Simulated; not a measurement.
Entries from a set of simulations; values are calculated unless marked as measured.

### Simulated STM of 1T-SnSSe, 2 layers, AB

The cell holds 6 atoms: 2 Se, 2 Sn and 2 S. Cell: a = 3.744 Å, b = 3.744 Å, c = 26.275 Å, α = 90.0°, β = 90.0°, γ = 120.0°. Vacuum lies along c.

```
method                                                                : plane-wave DFT, r2SCAN-D4, built-in PAW; Tersoff-Hamann images (and 2 further levels or steps)
program                                                               : unnamed code
settings of one run                                                   : cutoff 500 eV, 18×18×1 k-mesh, smearing width 0.05 eV, surface 1T-SnSSe, 2 layers, AB, biases (-1.2, -2, -2.8, 1.2, 2, 2.8) V, heights (3.5) Å
cost                                                                  : 4 runs, 4.7 min in all on 4 threads of AMD EPYC 9R14 (Zen 4), shared host (the runs of this entry)
notes                                                                 : The program’s warnings: xc potential rough in thin density.
filled states, sample bias -1.2 V, setpoint the mean density at 3.5 Å : corrugation 0.46 Å, highest over S
filled states, sample bias -2 V, setpoint the mean density at 3.5 Å   : corrugation 0.38 Å, highest over S
filled states, sample bias -2.8 V, setpoint the mean density at 3.5 Å : corrugation 0.35 Å, highest over S
empty states, sample bias +1.2 V, setpoint the mean density at 3.5 Å  : corrugation 0.45 Å, highest 2.2 Å off the nearest upper atom (S)
empty states, sample bias +2 V, setpoint the mean density at 3.5 Å    : corrugation 0.26 Å, highest 2.2 Å off the nearest upper atom (S)
empty states, sample bias +2.8 V, setpoint the mean density at 3.5 Å  : corrugation 0.036 Å, highest 2.2 Å off the nearest upper atom (S)
```

The bright spots lie over S in the filled states and over a site between the upper atoms in the empty states, with corrugations from 0.036 to 0.46 Å. Between 3 and 5 Å the density falls as exp(−2κz) with κ from 1.16 to 1.53 Å⁻¹, so the current drops by a factor of 10 to 21 per ångström.

[Logs are printed without paths, hosts, clocks, repeated set-up lines and the standing remarks that a program may print on its own settings, such as how far it seeks lower states.]

[Hosts, paths, dates, database ids (printed as entryN), source tags and the programs' standing remarks are cut or masked in the printed files.]
